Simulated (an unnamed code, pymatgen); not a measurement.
**An unknown phase: cell and symmetry from its lines**

A single-phase powder gives the lines below with Mo Kα1 X-rays, λ = 0.7093 Å. It contains Bi and B.

The pattern is calculated, not measured: kinematic powder X-ray diffraction, neutral independent atoms without anomalous dispersion, Lorentz-polarisation factor of an unpolarised beam without monochromator (pymatgen; no thermal factor). Listed are the 25 strongest lines between 1° and 50°, the first 20.

| 2θ (°) | d (Å) | I |
| --- | --- | --- |
| 8.245 | 4.9336 | 68.0 |
| 12.855 | 3.1681 | 100.0 |
| 16.532 | 2.4668 | 18.3 |
| 17.246 | 2.3654 | 24.6 |
| 17.395 | 2.3453 | 48.1 |
| 19.142 | 2.1330 | 49.6 |
| 23.978 | 1.7073 | 20.7 |
| 24.087 | 1.6997 | 20.4 |
| 24.483 | 1.6726 | 12.5 |
| 25.875 | 1.5841 | 16.7 |
| 27.746 | 1.4791 | 27.4 |
| 29.687 | 1.3844 | 14.2 |
| 30.191 | 1.3618 | 21.4 |
| 30.455 | 1.3503 | 13.2 |
| 31.688 | 1.2990 | 9.3 |
| 34.612 | 1.1922 | 14.2 |
| 35.207 | 1.1727 | 6.7 |
| 35.920 | 1.1501 | 6.3 |
| 37.335 | 1.1080 | 5.6 |
| 38.846 | 1.0665 | 6.3 |

**Task.** Index the lines, give the cell and say what the absences tell of the space group.

A cell with tetragonal axes accounts for every line: 1/d² = (h² + k²)/a² + l²/c². Least squares over the listed lines gives 1/a² = 0.089360 and 1/c² = 0.010271 Å⁻².

| 2θ (°) | 1/d² obs | hkl | 1/d² calc |
| --- | --- | --- | --- |
| 8.245 | 0.04109 | 002 | 0.04108 |
| 12.855 | 0.09964 | 101 | 0.09963 |
| 16.532 | 0.16434 | 004 | 0.16434 |
| 17.246 | 0.17873 | 110 | 0.17872 |
| 17.395 | 0.18180 | 103 | 0.18180 |
| 19.142 | 0.21980 | 112 | 0.21980 |
| 23.978 | 0.34306 | 114 | 0.34306 |
| 24.087 | 0.34614 | 105 | 0.34613 |
| 24.483 | 0.35744 | 200 | 0.35744 |
| 25.875 | 0.39853 | 202 | 0.39852 |
| 27.746 | 0.45708 | 211 | 0.45707 |
| 29.687 | 0.52178 | 204 | 0.52178 |
| 30.191 | 0.53923 | 213 | 0.53924 |
| 30.455 | 0.54848 | 116 | 0.54848 |
| 31.688 | 0.59263 | 107 | 0.59264 |
| 34.612 | 0.70356 | 215 | 0.70358 |
| 35.207 | 0.72718 | 206 | 0.72720 |
| 35.920 | 0.75596 | 222 | 0.75597 |
| 37.335 | 0.81453 | 301 | 0.81451 |
| 38.846 | 0.87920 | 224 | 0.87922 |

Cell: a = 3.3452 Å, c = 9.8672 Å; volume 110.4 Å³.

All indices obey h+k+l=2n, so the lattice is body-centred (I). The space group sets no further condition on zones or rows. Absences alone leave I4, I-4, I4/m, I422, I4mm, I-4m2, I-42m and I4/mmm; intensities must choose among them.

The lines alone don't give the cell's content. In the model, 2 formula units of BiB3 fill the cell, 13.8 Å³ a site, density 7.26 g/cm³.

Structure used (BiB₃, I4/mmm (no. 139)):

```csv
site,atom,x,y,z
2a,Bi,0,0,0
4d,B,1/2,0,1/4
2b,B,1/2,1/2,0
```

A made-up structure: cell and coordinates come from a PBE relaxation of a made-up starting structure.

What the underlying runs cost (BiB3), all on 4 threads of Arm Neoverse V2, shared host:

| program | run | level | atoms | k-mesh | cutoff | wall time |
| --- | --- | --- | --- | --- | --- | --- |
| pymatgen | X-ray powder pattern | – | – | – | – | 1.2 s |
| unnamed code | cell relaxation | PBE | 4 | 10×10×10 | 420 eV | 15 s |

[Logs are printed without paths, hosts, clocks, repeated set-up lines and the standing remarks that a program may print on its own settings, such as how far it seeks lower states.]

[A formula made up here can match a known compound.]
